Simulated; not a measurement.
# Photoemission of a GaN sheet with a substitutional Ni in every 8 sites, part 3 of 3

Aim: core-level components, unfolded bands and work function of a GaN sheet with a substitutional Ni in every 8 sites.

DFT, PBEsol, plane-wave PAW, default files, scalar-relativistic.

So far, work function, upper face (eV): step 3 (relaxation) 3.23; step 4 (bands, DOS and potential) 3.21. Also gap on the path (eV): step 2 (the plain sheet) 2.17.

In doubt: the core-hole state may not be the lowest (step 5), which bears on core levels.

### 5. Core holes

XPS shifts tell sites apart. Each chosen atom gets a core hole in a self-consistent pass of its own.

input.yaml

```yaml
crystal:
  lattice:
    - [6.42, 0.0, 0.0]
    - [-3.21, 5.5598830923, 0.0]
    - [0.0, 0.0, 14.6010515404]
  atoms:
    - { symbol: Ni_h, position: [0.332709565, 0.6668329541, 0.566729123], spin: 1.0 }
    - { symbol: Ga_h, position: [0.6661193965, 0.3333998152, 0.4702699684] }
    - { symbol: "N", position: [0.333572662, 0.1671635905, 0.465695891] }
    - { symbol: Ga_h, position: [0.1631581983, 0.836360282, 0.4830544385], spin: 0.3 }
    - { symbol: Ga, position: [0.1631994078, 0.3275473315, 0.4831879242], spin: 0.3 }
    - { symbol: N_h, position: [0.8323675863, 0.6659481117, 0.4656633991] }
    - { symbol: N_h, position: [0.8323902615, 0.1671329418, 0.4658148153] }
    - { symbol: Ga, position: [0.6720139588, 0.8363296663, 0.4831886034], spin: 0.3 }
magnetization:
  spin_polarized: true
kpoints:
  mp_grid: { grid: [12, 12, 1] }
scf:
  occupations: { method: fermi_dirac, width: 0.03 }
  n_extra_bands: 8
hamiltonian:
  xc: pbesol
  pseudopotentials: { kind: paw }
output:
  forces: true
  write_potential: true
  volumetric_format: []
  core_levels:
    shells: { Ni_h: "2p", Ga_h: "2p", N_h: "1s" }
    counted_from: fermi_level
efield:
  axis: 3
  dipole_correction: true
```

The run is started by

```sh
dft run input.yaml --threads 4 --pin off --max-ram 14336MiB --backend cpu --events-out ev --progress --plain --runs-dir out
```

Elapsed: 19 min, on 4 threads of Arm Neoverse V2, shared host; peak memory 3.1 GiB; 76 min of CPU time.

This step gave:

| Quantity | Value |
| --- | --- |
| magnetization | 0.2420 μB |
| absolute magnetization | 0.2532 μB |
| site moments | 0.08321, 1.93e-5, 0.005223, 0.003471, 0.003460, 0.005228, 0.005217, 0.003459 μB |

Levels are total-energy differences with one electron taken from the core. The electron goes to the Fermi level, so the difference is a binding energy from E_F. The hole's nearest image is 6.4 Å away.

```
atom      region  shell  level (eV)  shift (eV)       j lines (eV)                                            doubts
 Ni1      centre     2p      854.95           -    866.35 / 849.25  seeded moment not kept, stability check not made
 Ga2         far     2p     1121.27       +0.73  1139.32 / 1112.24  seeded moment not kept, stability check not made
 Ga4      centre     2p     1120.54       +0.00  1138.59 / 1111.51  seeded moment not kept, stability check not made
  N6  next shell     1s      394.20       +0.00                  -                          stability check not made
  N7  next shell     1s      394.20       +0.00                  -                          stability check not made
```

Levels of p, d and f shells are means over their two j lines, weighted by degeneracy; the splitting comes from the atom's own solve. Shifts count from the last listed atom of each element.

The Ga 2p3/2 lines of the listed atoms alone (other atoms of the cell aren't counted), as Gaussians 0.3 eV wide, no depth weighting. Table of intensity by Ga 2p3/2 level; read off at these points:

```
Ga 2p3/2 level (eV)  intensity (%)
            1110.90         9.6e-4
            1111.00         0.0308
            1111.10          0.531
            1111.20           4.90
            1111.30           24.8
            1111.40           67.5
            1111.50           99.3
            1111.60           79.1
            1111.70           34.1
            1111.80           8.21
            1111.90           3.68
            1112.00           16.4
            1112.10           53.4
            1112.20           94.4
            1112.24           99.8
            1112.30           90.3
            1112.40           46.7
            1112.50           13.1
            1112.60           1.98
            1112.70          0.162
            1112.80        0.00727
```

The N 1s lines of the listed atoms alone (other atoms of the cell aren't counted), as Gaussians 0.5 eV wide, no depth weighting. Intensity against N 1s level; read off at these points:

```
N 1s level (eV)  intensity (%)
          393.2        0.00144
          393.3         0.0119
          393.4         0.0789
          393.5          0.419
          393.6           1.78
          393.7           6.06
          393.8           16.5
          393.9           36.2
          394.0           63.3
          394.1           88.9
          394.2            100
          394.3           90.1
          394.4           65.0
          394.5           37.6
          394.6           17.4
          394.7           6.47
          394.8           1.92
          394.9          0.457
          395.0         0.0872
          395.1         0.0133
          395.2        0.00164
```

### 6. Without the dipole correction

Leaving out the dipole correction shows the spurious field between unlike faces.

input.yaml

```yaml
crystal:
  lattice:
    - [6.42, 0.0, 0.0]
    - [-3.21, 5.5598830923, 0.0]
    - [0.0, 0.0, 14.6010515404]
  atoms:
    - { symbol: Ni, position: [0.332709565, 0.6668329541, 0.566729123], spin: 1.0 }
    - { symbol: Ga, position: [0.6661193965, 0.3333998152, 0.4702699684] }
    - { symbol: "N", position: [0.333572662, 0.1671635905, 0.465695891] }
    - { symbol: Ga, position: [0.1631581983, 0.836360282, 0.4830544385], spin: 0.3 }
    - { symbol: Ga, position: [0.1631994078, 0.3275473315, 0.4831879242], spin: 0.3 }
    - { symbol: "N", position: [0.8323675863, 0.6659481117, 0.4656633991] }
    - { symbol: "N", position: [0.8323902615, 0.1671329418, 0.4658148153] }
    - { symbol: Ga, position: [0.6720139588, 0.8363296663, 0.4831886034], spin: 0.3 }
magnetization:
  spin_polarized: true
kpoints:
  mp_grid: { grid: [12, 12, 1] }
scf:
  occupations: { method: fermi_dirac, width: 0.03 }
  n_extra_bands: 11
hamiltonian:
  xc: pbesol
  pseudopotentials: { kind: paw }
output:
  forces: true
  write_potential: true
  volumetric_format: []
  dos:
    projected: true
    de: 0.05
    e_range: [-30, 12]
    method: { smearing: { sigma: 0.15, scheme: gaussian } }
```

Wall time 4.2 min (4 threads); peak memory 3 GiB; 17 min of CPU time.

Residual by cycle:

cycle, log10 residual and a bar from the least value:
```
        1        1.6 ##############################
        3       -0.5 #########################
        5       -2.1 #####################
        6       -2.7 ####################
        8       -3.6 #################
       10       -4.5 ###############
       12       -5.3 #############
       14       -5.8 ############
       16       -7.8 #######
       17       -8.2 ######
       19       -9.2 ###
       21      -10.5
```

The run finished; it serves as a test, and its numbers are not taken as the result.

### 7. Constant-energy maps

Analysers record intensity over the zone at fixed energy, so the same weights are taken on a square grid of wave vectors.

Edit input.yaml of step 6 so:

```diff
@@ -28,6 +28,17 @@
   volumetric_format: []
-  dos:
-    projected: true
-    de: 0.05
-    e_range: [-30, 12]
-    method: { smearing: { sigma: 0.15, scheme: gaussian } }
+  eigenstates:
+    kpoints:
+      - [-0.4315064, 0.4760322, 0.0]
+      - [-0.2525682, 0.3865632, 0.0]
+      - [-0.0736298, 0.297094, 0.0]
+      - [0.1053084, 0.2076248, 0.0]
+      - [0.2842468, 0.1181556, 0.0]
+      - [0.463185, 0.0286866, 0.0]
+      # [... 137 more points ...]
+      - [-0.1789384, 0.0894692, 0.0]
+      - [0.0, 0.0, 0.0]
+    e_range: [-3.0, 1.5]
+    unfold: { supercell_matrix: [[2, 0, 0], [0, 2, 0], [0, 0, 1]] }
+efield:
+  axis: 3
+  dipole_correction: true
```

It took 8.1 min on 4 threads; peak memory 3.8 GiB.

This step gave:

| Property | Result |
| --- | --- |
| magnetization | 0.2419 μB |
| absolute magnetization | 0.2531 μB |
| site moments | 0.08316, 1.93e-5, 0.005220, 0.003469, 0.003458, 0.005226, 0.005214, 0.003457 μB |

A(k, E = +0.00 eV), total over kx and ky. Zero: Fermi level; centre [0, 0, 0]; axes [1, 0, 0], [0, 1, 0].

Ten even steps from '0' (0.19 eV⁻¹) to '9' (1.44 eV⁻¹):
```
39445135553154493
78236450005463287
87226550005562278
39545135353154593
75004369696340057
72004986268940027
25129356665392152
25569463236496552
66127862126872166
25569463236496552
25129356665392152
72004986268940027
75004369696340057
39545135353154593
87226550005562278
78236450005463287
39445135553154493
```
Columns: kx (Å⁻¹) from -1.40 to 1.40; rows upwards: ky (Å⁻¹) from -1.40 to 1.40.

A(k, E = -0.50 eV), total over kx and ky. Zero: Fermi level; centre [0, 0, 0]; axes [1, 0, 0], [0, 1, 0].

Values in eV⁻¹, 12 rows by 16 columns, each cell a mean:
```
0.379 0.226 0.206 0.202 0.237 0.281 0.213 0.178 0.178 0.213 0.281 0.238 0.203 0.206 0.225 0.379
0.254 0.231 0.278 0.249 0.213 0.215 0.178 0.153 0.153 0.178 0.215 0.213 0.249 0.277 0.231 0.254
0.379 0.219 0.190 0.191 0.236 0.283 0.221 0.198 0.198 0.221 0.283 0.235 0.191 0.190 0.219 0.379
0.258 0.177 0.151 0.159 0.201 0.239 0.243 0.319 0.319 0.243 0.239 0.201 0.159 0.151 0.177 0.258
0.267 0.180 0.161 0.179 0.268 0.341 0.252 0.245 0.246 0.253 0.341 0.269 0.179 0.161 0.179 0.267
0.246 0.214 0.250 0.243 0.257 0.284 0.214 0.188 0.188 0.214 0.284 0.257 0.243 0.250 0.214 0.246
0.246 0.214 0.250 0.243 0.257 0.284 0.214 0.188 0.188 0.214 0.284 0.257 0.243 0.250 0.214 0.246
0.267 0.179 0.161 0.179 0.269 0.341 0.253 0.246 0.245 0.252 0.341 0.268 0.179 0.161 0.180 0.267
0.258 0.177 0.151 0.159 0.201 0.239 0.243 0.319 0.319 0.243 0.239 0.201 0.159 0.151 0.177 0.258
0.379 0.219 0.190 0.191 0.235 0.283 0.221 0.198 0.198 0.221 0.283 0.236 0.191 0.190 0.219 0.379
0.254 0.231 0.277 0.249 0.213 0.215 0.178 0.153 0.153 0.178 0.215 0.213 0.249 0.278 0.231 0.254
0.379 0.225 0.206 0.203 0.238 0.281 0.213 0.178 0.178 0.213 0.281 0.237 0.202 0.206 0.226 0.379
```
Columns: kx (Å⁻¹) from -1.40 to 1.40; rows upwards: ky (Å⁻¹) from -1.40 to 1.40.

Levels are drawn here with a half width of 0.15 eV, so heights of A(k,E) don't compare between steps with other widths.

In the map at +0.00 eV the intensity peaks 0.78 Å⁻¹ from the map's centre (the map runs past the first zone), and 85 % of the points pass 30 % of that peak; the grid step of 0.18 Å⁻¹ is coarse against sharp contours.

### 8. Outcome

```yaml
work_function: 3.21 eV (other face 3.96 eV)
ni_3d_centre_of_the_filled_part_above_minus_10_ev_from_the_plotted_curve_centre: -1.83 eV
ga_core_shifts_among_the_listed_atoms_from_the_last_listed_one: +0.00 to +0.73 eV
```

**Reading.** The Fermi level of a GaN sheet with a substitutional Ni in every 8 sites lies 3.21 eV (other face 3.96 eV) below the vacuum. Core shifts: Ga +0.00 to +0.73 eV. Among the sites run, the most bound Ga 2p level is that of Ga2 (far), bonded to 3 N; the least bound, 0.73 eV shallower, that of Ga4 (centre), bonded to 2 N. That is the order that electronegative neighbours give as a rule, though screening of the hole enters too. At 21.2 eV the valence spectrum has its highest listed peaks within 10.8 eV at 1.6 eV (Ni 3d), 2.5 eV (N 2p), 3.2 eV (N 2p), 3.8 eV (N 2p) and 7.7 eV (N 2p). At 1486.7 eV the valence spectrum has its highest listed peak within 13 eV at 1.6 eV (Ni 3d), and the deeper Ga 3d line at 14.8 eV is higher still (without the spin–orbit splitting that a measurement shows). The shell named is the one with most of the intensity, cross sections included, not always the one with most states there. In the main run, from 1486.7 eV towards hard X-rays the Ga 4s share grows by 22 points, as its cross section falls more slowly with photon energy than those of the shells it gains on. Semilocal functionals put filled localised shells such as Ga 3d too near the top of the filled states. Small or evenly spaced maxima in the DOS and spectra can be ripples of the k-mesh. At this density the changes form an ordered array, so the bands, the Fermi level and the work function aren't those of a dilute defect.

[Logs are printed without paths, hosts, clocks, repeated set-up lines and the standing remarks that a program may print on its own settings, such as how far it seeks lower states.]

[Hosts, paths, dates, database ids (printed as entryN), source tags and the programs' standing remarks are cut or masked in the printed files.]

[Maps of the electrostatic potential energy from the program leave out the sawtooth potential of an applied field or a dipole correction, so their vacuum need not be flat; work functions include it.]
